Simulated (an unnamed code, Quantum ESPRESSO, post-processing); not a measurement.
# Ballistic transmission: 1 layers of graphene between Cu(111) leads, 2.3 Å off each face, part 3 of 3

Wanted: the transmission near the Fermi level and the conductance of this junction: 1 layers of graphene between Cu(111) leads, 2.3 Å off each face.

Quantum ESPRESSO 7.5; plane-wave DFT, PBE, GBRV ultrasoft pseudopotentials; cross-check by the unnamed code with PAW datasets.

So far. Step 2 (SCF with pw.x): The run needed 19 iterations to bring the estimated error under 1e-07 Ry; the largest force on any atom, held or free, is 0.51 eV/Å. Step 3 (The open system): At no point does T exceed the number of channels.

## (4) The open system, with ewind = 6.0 and epsproj = 1e-07

Level of this step: transmission by pwcond, lead and junction from one cell; plane-wave DFT, PBE, GBRV ultrasoft pseudopotentials (Quantum ESPRESSO).

How much does a setting matter? One run is repeated with a change.

Input file cond.w.in:

```
&inputcond
  outdir = './out'
  prefixt = 'scf'
  tran_file = 'cond.w.dat'
  bdl = 2.4494897430
  bds = 11.5851519353
  ikind = 1
  ewind = 6.0
  epsproj = 1e-07
  nz1 = 7
  energy0 = 0.4
  denergy = -0.4
/
10
  0.00000000 0.00000000 0.01562500
  0.00000000 0.12500000 0.09375000
  0.00000000 0.25000000 0.09375000
  0.00000000 0.37500000 0.09375000
  0.00000000 0.50000000 0.04687500
  0.12500000 0.25000000 0.09375000
  0.12500000 0.37500000 0.18750000
  0.12500000 0.50000000 0.18750000
  0.25000000 0.50000000 0.09375000
  0.25000000 0.62500000 0.09375000
3
```

Launch:

```console
OMP_NUM_THREADS=1 mpirun -n 4 pwcond.x -in cond.w.in > cond.w.out
```

Numbers of over 12 decimals in the logs are rounded to 6 here.

The log of the run:

```text
[banner, memory and clock lines left out]
Program PWCOND v.7.5 starts
[citation notice left out]

[...]
./out/scf.save/

     IMPORTANT: XC functional enforced from input :
     Exchange-correlation= PBE
                           (   1   4   3   4   0   0   0)
     Any further DFT definition will be discarded
     Please, verify this is what you really want

     Check: negative core charge=   -0.000001
     Reading collected, re-writing distributed wavefunctions

===== INPUT FILE containing all the regions =====

     GEOMETRY:

     lattice parameter (alat)  =       4.8639  a.u.
     the volume                =    1154.4845 (a.u.)^3
     the cross section         =      20.4881 (a.u.)^2
     l of the unit cell        =      11.5852 (alat)
     number of atoms/cell      =           15
     number of atomic types    =            2

     crystal axes: (cart. coord. in units of alat)
               a(1) = (  1.0000  0.0000  0.0000 )
               a(2) = (  0.5000  0.8660  0.0000 )
               a(3) = (  0.0000  0.0000 11.5852 )

   Cartesian axes

     site n.     atom                  positions (alat units)
          1        Cu     tau(  1)=(  0.0000  0.0000 11.5852  )
          2        Cu     tau(  2)=(  0.5000  0.2887  0.8165  )
          3        Cu     tau(  3)=(  1.0000  0.5774  1.6330  )
          4        Cu     tau(  4)=(  0.0000  0.0000  2.4495  )
          5        Cu     tau(  5)=(  0.5000  0.2887  3.2660  )
          6        Cu     tau(  6)=(  1.0000  0.5774  4.0825  )
          7        C      tau(  7)=(  1.0000  0.5774  4.9761  )
          8        C      tau(  8)=(  0.0000  0.0000  4.9761  )
          9        Cu     tau(  9)=(  1.0000  0.5774  5.8697  )
         10        Cu     tau( 10)=(  0.0000  0.0000  6.6862  )
         11        Cu     tau( 11)=(  0.5000  0.2887  7.5027  )
         12        Cu     tau( 12)=(  1.0000  0.5774  8.3192  )
         13        Cu     tau( 13)=(  0.0000  0.0000  9.1357  )
         14        Cu     tau( 14)=(  0.5000  0.2887  9.9522  )
         15        Cu     tau( 15)=(  1.0000  0.5774 10.7687  )

     nr1s                      =           20
     nr2s                      =           20
     nr3s                      =          240
     nr1sx                     =           20
     nr2sx                     =           20
     nr3sx                     =          240
     nr1                       =           24
     nr2                       =           24
     nr3                       =          256
     nr1x                      =           24
     nr2x                      =           24
     nr3x                      =          256

 _______________________________
  Radii of nonlocal spheres:

     type       ibeta     ang. mom.          radius (alat units)
       Cu         1         0                    0.3212
       Cu         2         0                    0.3212
       Cu         3         1                    0.3212
       Cu         4         1                    0.3212
       Cu         5         2                    0.3212
       Cu         6         2                    0.3212
       C          1         0                    0.2709
       C          2         0                    0.2709
       C          3         1                    0.2709
       C          4         1                    0.2709
----- General information -----

--- T calc. with identical leads (ikind=1) ---

     nrx                       =           20
     nry                       =           20
     nz1                       =            7

     energy0               =         4.0E-01
     denergy               =        -4.0E-01
     nenergy               =          3
     ecut2d                =         4.0E+01
     ewind                 =         6.0E+00
     epsproj               =         1.0E-07

     number of k_|| points=   10
                       cryst. coord.
        k(    1) = (   0.0000000   0.0000000), wk =   0.0156250
        k(    2) = (   0.0000000   0.1250000), wk =   0.0937500
[...]
k(   10) = (   0.2500000   0.6250000), wk =   0.0937500
----- Information about left/right lead -----

     nocros                   =           18
     noins                    =           36
     norb                     =           72
     norbf                    =          214
     nrz                      =           51

      iorb      type   ibeta   ang. mom.   m       position (alat)
        1        1       1        0        1   taunew(   1)=(  0.0000  0.0000  0.0000)
        2        1       2        0        1   taunew(   2)=(  0.0000  0.0000  0.0000)
[...]
72        1       6        2        5   taunew(  72)=(  0.0000  0.0000  2.4495)
    k slab    z(k)  z(k+1)     crossing(iorb=1,norb)
    1   0.0000 0.0480 0.0480   111111111111111111000000000000000000000000000000000000000000000000000000
    2   0.0480 0.0961 0.0480   111111111111111111000000000000000000000000000000000000000000000000000000
[...]
51   2.4015 2.4495 0.0480   000000000000000000000000000000000000000000000000000000111111111111111111
----- Information about scattering region -----

     noins                    =          178
     norb                     =          214
     norbf                    =          214
     nrz                      =          189

      iorb      type   ibeta   ang. mom.   m       position (alat)
        1        1       1        0        1   taunew(   1)=(  0.0000  0.0000 -0.0000)
        2        1       2        0        1   taunew(   2)=(  0.0000  0.0000 -0.0000)
[...]
214        1       6        2        5   taunew( 214)=(  0.0000  0.0000  9.1357)
 ngper, shell number =           61           9
 ngper, n2d =           61          61
---  E-Ef =    0.4000000  k =    0.0000000   0.0000000
---  ie =          1  ik =          1
 Nchannels of the left tip =            0
 Right moving states:
   k1(2pi/a)   k2(2pi/a)   E-Ef (eV)
 Left moving states:
   k1(2pi/a)   k2(2pi/a)   E-Ef (eV)

 to transmit
          E-Ef(ev), T =    0.4000000   0.0000000
---  E-Ef =    0.0000000  k =    0.0000000   0.0000000
---  ie =          2  ik =          1
 Nchannels of the left tip =            0
 Right moving states:
   k1(2pi/a)   k2(2pi/a)   E-Ef (eV)
 Left moving states:
   k1(2pi/a)   k2(2pi/a)   E-Ef (eV)

 to transmit
          E-Ef(ev), T =    0.0000000   0.0000000
---  E-Ef =   -0.4000000  k =    0.0000000   0.0000000
---  ie =          3  ik =          1
 Nchannels of the left tip =            0
 Right moving states:
   k1(2pi/a)   k2(2pi/a)   E-Ef (eV)
 Left moving states:
   k1(2pi/a)   k2(2pi/a)   E-Ef (eV)

 to transmit
          E-Ef(ev), T =   -0.4000000   0.0000000
 ngper, shell number =           61          34
 ngper, n2d =           61          61
[... further energies and points left out ...]
---  E-Ef =    0.4000000  k =    0.2500000   0.6250000
---  ie =          1  ik =         10
 Nchannels of the left tip =            0
 Right moving states:
   k1(2pi/a)   k2(2pi/a)   E-Ef (eV)
 Left moving states:
   k1(2pi/a)   k2(2pi/a)   E-Ef (eV)

 to transmit
          E-Ef(ev), T =    0.4000000   0.0000000
---  E-Ef =    0.0000000  k =    0.2500000   0.6250000
---  ie =          2  ik =         10
 Nchannels of the left tip =            0
 Right moving states:
   k1(2pi/a)   k2(2pi/a)   E-Ef (eV)
 Left moving states:
   k1(2pi/a)   k2(2pi/a)   E-Ef (eV)

 to transmit
          E-Ef(ev), T =    0.0000000   0.0000000
---  E-Ef =   -0.4000000  k =    0.2500000   0.6250000
---  ie =          3  ik =         10
 Nchannels of the left tip =            0
 Right moving states:
   k1(2pi/a)   k2(2pi/a)   E-Ef (eV)
 Left moving states:
   k1(2pi/a)   k2(2pi/a)   E-Ef (eV)

 to transmit
          E-Ef(ev), T =   -0.4000000   0.0000000
   T_tot     0.40000      0.76477E+00
   T_tot     0.00000      0.67697E+00
   T_tot    -0.40000      0.71695E+00

[...]
```

Beside the run it was changed from:

| quantity | this run | unchanged run | difference |
| --- | --- | --- | --- |
| transmission at the Fermi level, one spin | 0.3385 | 0.3377 | 7.7e-4 |
| lead channels at the Fermi level, one spin | 0.8906 | 0.8906 | 0 |

Over all energies T moves by up to 7.6e-4, at 0 eV.

The physical values in this table move by up to 0.23 %.

## (5) Cross-check with the unnamed code

A second code with its own PAW datasets, on the same atoms.

Level of this step: plane-wave DFT, PBE, unnamed-code PAW (unnamed code).

Input file input.yaml:

```yaml
crystal:
  lattice:
    - [2.5738686835, 0.0, 0.0]
    - [1.2869343418, 2.2290356659, 0.0]
    - [0.0, 0.0, 29.8186597582]
  atoms:
    - { symbol: Cu, position: [0.0, 0.0, 0.0] }
    - { symbol: Cu, position: [0.333333333, 0.333333333, 0.0704778483] }
    - { symbol: Cu, position: [0.666666667, 0.666666667, 0.1409556967] }
    - { symbol: Cu, position: [0.0, 0.0, 0.211433545] }
    - { symbol: Cu, position: [0.333333333, 0.333333333, 0.2819113933] }
    - { symbol: Cu, position: [0.666666667, 0.666666667, 0.3523892417] }
    - { symbol: C, position: [0.666666667, 0.666666667, 0.4295221517] }
    - { symbol: C, position: [0.0, 0.0, 0.4295221517] }
    - { symbol: Cu, position: [0.666666667, 0.666666667, 0.5066550617] }
    - { symbol: Cu, position: [0.0, 0.0, 0.57713291] }
    - { symbol: Cu, position: [0.333333333, 0.333333333, 0.6476107583] }
    - { symbol: Cu, position: [0.666666667, 0.666666667, 0.7180886067] }
    - { symbol: Cu, position: [0.0, 0.0, 0.788566455] }
    - { symbol: Cu, position: [0.333333333, 0.333333333, 0.8590443033] }
    - { symbol: Cu, position: [0.666666667, 0.666666667, 0.9295221517] }
kpoints:
  mp_grid: { grid: [11, 11, 1] }
hamiltonian:
  xc: pbe
scf:
  occupations: { method: fermi_dirac, width: 0.1 }
  convergence: { dr2_threshold: 1.0e-08 }
output:
  transmission: { leads: [[0, 3]], e_range: [-0.4, 0.4], de: 0.4, kmesh: [8, 8] }
  write_potential: true
  write_density: true
  volumetric_format: npy
  elf: true
```

Launch:

```console
dft run input.yaml --threads 4 --pin off --max-ram 8192MiB --backend cpu --events-out ev --progress --plain --runs-dir out
```

The log of the run:

```text
Engine: dft, aarch64-unknown-linux-gnu
Pseudopotentials: kind: paw
Pseudopotential: Cu, paw, valence charge 19, recommended cutoff 420 eV (normal), Cu.paw
Pseudopotential: C, paw, valence charge 4, recommended cutoff 420 eV (normal), C.paw
Functional definition: PBE
  parameter kappa = 0.804
  parameter beta = 0.066725
  exchange = pbe_x(kappa = kappa, mu = beta*pi^2/3)
  correlation = pbe_c(beta = beta)
Crystal: 15 atoms, lattice volume = 171.077 Å³
Basis set: ecut = 420 eV, 3441 PW (Γ)
Bands: 153, of which v1, the nominal top of the filled ones, is band 128 counted from 1 (127 counted from 0)
Symmetry: 6 space group operations
Space group: P3m1 (ITA 156), of the structure as read, at distance tolerance 5.6e-5 Å
k-points: 16 of 121 (time reversal used)
Non-local potential: Cu, projectors of the file, l = 0: 3, l = 1: 2, l = 2: 3, l = 3: 1
Non-local potential: C, projectors of the file, l = 0: 2, l = 1: 2, l = 2: 1
PAW form: soft (Blöchl's): semilocal exchange-correlation on the pseudo side does not see the compensation charge
PAW one-centre angular grid: Cu, 590 points (default); XC on 64 Gauss nodes
PAW one-centre angular grid: C, 110 points (default); XC on 64 Gauss nodes
Initial density: superposition of atomic densities (neutral atoms: chi_scale 0, normalization atom), corrected by the library's trained network
Initial wavefunctions: pseudopotential atomic-orbital guess
Functional: x = pbe(κ = 0.804, μ = 0.219515), c = pbe(β = 0.066725)
SCF iter   1: F=—  HF=-86627.851628 eV  |F-HF|=—  |Δ(HF+E_count)|=         —  Δρ=5.27e-3  dr2=1.29e0  ethr=1.77e-3  ⟨swp⟩=4.8  Hψ=7116  notcnv=0  defer=160
preconditioner: auto → Kerker (q_TF=auto, 2.916 Å⁻¹)  [metal: Δε(μ)=0.108 eV  Ē_g=10.028 eV  σ=0.100 eV  W_gap=0.26  n_scr=68 (ndim 8)  ℏωp=34.9 eV  f_vac=0.000  D(μ)=3.91/eV (n_scr^D=18)]
SCF iter   2: F=—  HF=-86627.841979 eV  |F-HF|=—  |Δ(HF+E_count)|=   9.65e-3  Δρ=2.83e-3  dr2=8.12e-1  ethr=5.07e-4  ⟨swp⟩=1.2  Hψ=2824  notcnv=0  defer=180
SCF iter   3: F=—  HF=-86627.833096 eV  |F-HF|=—  |Δ(HF+E_count)|=   8.88e-3  Δρ=3.57e-3  dr2=1.42e-1  ethr=3.18e-4  ⟨swp⟩=1.0  Hψ=2240  notcnv=0  defer=180
SCF iter   4: F=—  HF=-86627.827930 eV  |F-HF|=—  |Δ(HF+E_count)|=   5.17e-3  Δρ=1.17e-3  dr2=1.76e-2  ethr=5.55e-5  ⟨swp⟩=1.1  Hψ=2630  notcnv=0  defer=181
SCF iter   5: F=—  HF=-86627.827365 eV  |F-HF|=—  |Δ(HF+E_count)|=   5.65e-4  Δρ=2.52e-4  dr2=1.43e-3  ethr=6.90e-6  ⟨swp⟩=1.0  Hψ=2383  notcnv=0  defer=180
SCF iter   6: F=—  HF=-86627.827371 eV  |F-HF|=—  |Δ(HF+E_count)|=   5.71e-6  Δρ=1.34e-4  dr2=1.04e-4  ethr=5.59e-7  ⟨swp⟩=1.2  Hψ=2290  notcnv=0  defer=180
SCF iter   7: F=—  HF=-86627.827362 eV  |F-HF|=—  |Δ(HF+E_count)|=   9.23e-6  Δρ=2.10e-4  dr2=9.49e-5  ethr=4.08e-8  ⟨swp⟩=2.2  Hψ=4153  notcnv=0  defer=180
SCF iter   8: F=—  HF=-86627.827347 eV  |F-HF|=—  |Δ(HF+E_count)|=   1.48e-5  Δρ=4.92e-5  dr2=3.72e-6  ethr=3.72e-8  ⟨swp⟩=2.0  Hψ=3716  notcnv=0  defer=180
SCF iter   9: F=—  HF=-86627.827341 eV  |F-HF|=—  |Δ(HF+E_count)|=   5.76e-6  Δρ=1.12e-5  dr2=1.39e-6  ethr=1.46e-9  ⟨swp⟩=2.0  Hψ=4269  notcnv=0  defer=180
SCF iter  10: F=—  HF=-86627.827341 eV  |F-HF|=—  |Δ(HF+E_count)|=   3.27e-8  Δρ=5.57e-6  dr2=2.78e-7  ethr=5.45e-10  ⟨swp⟩=2.0  Hψ=2343  notcnv=0  defer=180
SCF iter  11: F=—  HF=-86627.827341 eV  |F-HF|=—  |Δ(HF+E_count)|=   9.11e-9  Δρ=5.88e-6  dr2=1.50e-7  ethr=1.09e-10  ⟨swp⟩=2.1  Hψ=3339  notcnv=0  defer=180
SCF iter  12: F=—  HF=-86627.827341 eV  |F-HF|=—  |Δ(HF+E_count)|=   1.25e-8  Δρ=1.25e-6  dr2=1.16e-8  ethr=5.90e-11  ⟨swp⟩=2.5  Hψ=3579  notcnv=0  defer=180
SCF iter  13: F=-86627.827341 eV  HF=-86627.827341 eV  |F-HF|=1.08e-9  |Δ(HF+E_count)|=  2.91e-11  Δρ=3.44e-7  dr2=1.19e-9  ethr=3.92e-12  ⟨swp⟩=7.8  Hψ=7685  notcnv=0
SCF 1 converged in 13 iterations: F = -86627.827341 eV  dr2 = 1.19e-9
  greatest PAW one-centre occupation: 1.000 electrons in one spin orbital (limit 2), on the Cu atom at site 8 (counted from 0), in its partial waves of l = 0
transmission: 37 of 370 steps passed
transmission: 74 of 370 steps passed
[...]
transmission: 370 of 370 steps passed
SCF converged after 13 iterations
Free energy (F): -86627.827341 eV
Harris-Foulkes:  -86627.827341 eV  (|F-HF|=1.08e-9)
Internal energy: -86627.694191 eV  (E = F + TS)
E sigma→0 (E₀):  -86627.760766 eV
Entropy (-TS):   -0.133150 eV (-8.877 meV/atom)
Fermi energy:    15.940924 eV
--- Per-component energies (eV) ---
  E_band       = -4827.100957
  E_kinetic    = 4074.476552
  E_local      = -68001.416753  (includes V_loc(G=0)·N_el)
  E_nonlocal   = 5128.091939
  E_hartree    = 30744.086057
  E_xc         = -1256.906089
  E_vxc        = -1616.960653  (∫ρ·V_xc dr)
  E_paw        = -21822.316581  (= ΣΔE_a)
  E_vpaw       = -5899.469667  (= ΣTr[D̂ρ^β])
  E_aug_tail   = 0.003157  (compensation charges beyond the density's cutoff)
  E_ewald      = -35493.712473
  E_smearing   = -0.133150  (= −TS)
  E_closure    = -0.000000  (closes the sum)
  Σ components = -86627.827341   (vs F -86627.827341, Δ=0.00e0)
--- Band table (eV; the first three rows and the last of 16) ---
  k-point 0: bands = [... 124 lower, 14.1211, 14.1211, 14.1963, 14.1963, 14.2628, 14.2628, 14.3011, 14.3011, ... 21 higher]
  k-point 1: bands = [... 124 lower, 14.1220, 14.1562, 14.2081, 14.2680, 14.3095, 14.3519, 14.6783, 14.9292, ... 21 higher]
  k-point 2: bands = [... 124 lower, 14.2195, 14.2875, 14.3257, 14.3275, 14.5039, 14.8606, 15.4594, 15.8357, ... 21 higher]
  k-point 15: bands = [... 124 lower, 18.3258, 18.3304, 18.4008, 18.5419, 18.6854, 18.9452, 19.1253, 19.4263, ... 21 higher]
--- Transmission ---
  basis      : 55 plane waves across, 37 finite elements along
  points     : 10, standing for a mesh of 8 x 8
  energies   : 3 from -0.400000 to 0.400000 eV about the Fermi level, 0.400000 eV apart; the leads are filled to 0.000000 eV, and channels, transmission and decay are at 0.000000 eV
  crystal 0  : Cu3, at the sites [0, 3], period 6.3047 Å, over 27.32 Å; its Hamiltonian steps by up to 19.5 meV
    offset         : up to 0.0000 Å between an atom of the period and one for which it stands
    channels       : 8.906250e-1 a spin
    conductance    : none, the energies end too early or step too widely for 300 K: set another output.transmission.e_range or a lower de, or, where they end at an eighth of basis.ecutwfc, a higher one
    slowest decay  : 0.1782 /Å at (0.0000, 0.0000)
  junction   : crystal 0 to crystal 0, -1.75 to 21.77 Å
    transmission   : 3.801224e-1 a spin
    conductance    : none, the energies end too early or step too widely for 300 K: set another output.transmission.e_range or a lower de, or, where they end at an eighth of basis.ecutwfc, a higher one
```

Run time: 25 s. Hardware: 4 threads; peak memory 0.92 GiB.

This step gave:

```
free energy                                  : -86627.8273 eV
energy at zero smearing                      : -86627.7608 eV
smearing term TS                             : 0.1332 eV
Fermi energy                                 : 15.94 eV
symmetry operations                          : 6
transmission at the Fermi level, one spin    : 0.3801
step of the lead's Hamiltonian over a period : 19.5 meV
```

Per spin; mean over the k mesh across the current. The transmission, zone mean by energy, zero at the Fermi level:

| energy (eV) | transmission, zone mean |
| --- | --- |
| -0.400 | 0.361 |
| 0.000 | 0.380 |
| 0.400 | 0.381 |

Per spin; mean over the k mesh across the current. The open channels, zone mean by energy, zero at the Fermi level:

| energy (eV) | open channels, zone mean |
| --- | --- |
| -0.400 | 0.797 |
| 0.000 | 0.891 |
| 0.400 | 0.891 |

Valence density in the ca plane at fractional y = 0.667, with atoms of Cu and C within 0.2 Å of it. It is the smooth field of the valence electrons, not physical close to the nuclei.

Ten steps, logarithmic in the rise over the least value, from '0' (0 e/Å³) to '9' (50 e/Å³), each cell a mean:
```
24420000000000000145310012210024520000000000
48851000000000000378620123210147851000000000
59961000000000000389730123320159962000000000
47741000000000000267620122210037741000000000
13320001000001100134200012210013420001100001
00000012100012100000000011100000000012210012
00000012210012200000000011100000000012210012
01100012100011100011000011100001100011210011
```
Columns run along c (16.0 Å, from fractional 0.12 to 0.66 of the cell), rows up along a (2.6 Å). Atoms in or near the plane, at fractional coordinates: Cu at (0.14, 0.67), Cu at (0.35, 0.67), C at (0.43, 0.67), Cu at (0.51, 0.67).

ELF in the ca plane at fractional y = 0.667, with atoms of Cu and C within 0.2 Å of it. It is the smooth field of the valence electrons, not physical close to the nuclei.

Ten even steps from '0' (0.12) to '9' (0.85), each cell a mean:
```
02100110011100011012100478872001210110001100
26620111111111121147300663473015720111111111
28820122111111221169501650174027931122111111
14410111111111111135300575573014520111111111
01100100001100011011100478862001101100001100
10011000001000001100000257741000011100001100
11111001001001001111100245530001111000001101
00001100001000001100000268751000001100001100
```
Columns run along c (16.0 Å, from fractional 0.12 to 0.66 of the cell), rows up along a (2.6 Å). Atoms in or near the plane, at fractional coordinates: Cu at (0.14, 0.67), Cu at (0.35, 0.67), C at (0.43, 0.67), Cu at (0.51, 0.67).

The unnamed code finds T = 0.380 against pwcond's 0.338.

## (6) All levels side by side

All levels:

| step | T at the Fermi level (per spin) | conductance (G0) | r.m.s. T(E) from the first | CPU time of the step (s) | peak memory (GiB) |
| --- | --- | --- | --- | --- | --- |
| unnamed code | 0.3801 | - | 0 | 95.95 | 0.924 |
| pwcond | 0.3377 | 0.3377 | 0.02452 | - | - |
| pwcond, changed setting | 0.3385 | 0.3385 | 0.02409 | - | - |

Per spin; mean over the k mesh across the current. Table of transmission, zone mean by energy, zero at the Fermi level:

| energy (eV) | unnamed code | pwcond | pwcond, changed setting |
| --- | --- | --- | --- |
| -0.400 | 0.361 | 0.359 | 0.358 |
| 0.000 | 0.380 | 0.338 | 0.338 |
| 0.400 | 0.381 | 0.383 | 0.382 |

## (7) A check by hand

The Landauer sum over the mesh, Σ w T = 0.1875 × 0.457 + 0.1875 × 0.455 + 0.0938 × 0.477 + … = 0.3377.

G = 0.338 × 77.48 µS = 26.2 µS a cell. Times the area of 5.737 Å², the resistance-area product is A/G = 2.19 fΩ m², the leads' contact resistance included.

Free electrons at 1 an atom (3 atoms in 36.2 Å³) have k_F = 1.349 1/Å and offer A k_F²/4π = 0.83 channels per spin; the lead has 0.89 on this mesh.

## (8) Results

* conductance from T at the Fermi level, a cell (G₀ = 2e²/h): 0.338 G₀
* conductance per area: 456 S/μm²
* lead channels per spin: 0.89
* the same conductance by the unnamed code: 0.380 G₀

**Reading.** The junction conducts 0.338 G₀ a cell at the Fermi level (PBE, GBRV ultrasoft). At the Fermi level the junction passes 38 % of what the leads offer. At the Fermi level pwcond and the unnamed code differ by 11 %. The mean rests on 10 distinct points, the heaviest weighing 0.19, and the mesh was not tested, so even the second digit is unsure. Over -0.4 to 0.4 eV, T lies between 0.34 and 0.38 per spin. The geometry is as built, not relaxed, and the leads are short.

[Logs are printed without paths, hosts, clocks, repeated set-up lines and the standing remarks that a program may print on its own settings, such as how far it seeks lower states.]

[Hosts, paths, dates, database ids (printed as entryN), source tags and the programs' standing remarks are cut or masked in the printed files.]

[Maps of the electrostatic potential energy from the unnamed code leave out the sawtooth potential of an applied field or a dipole correction, so their vacuum need not be flat; planar profiles and work functions include it.]
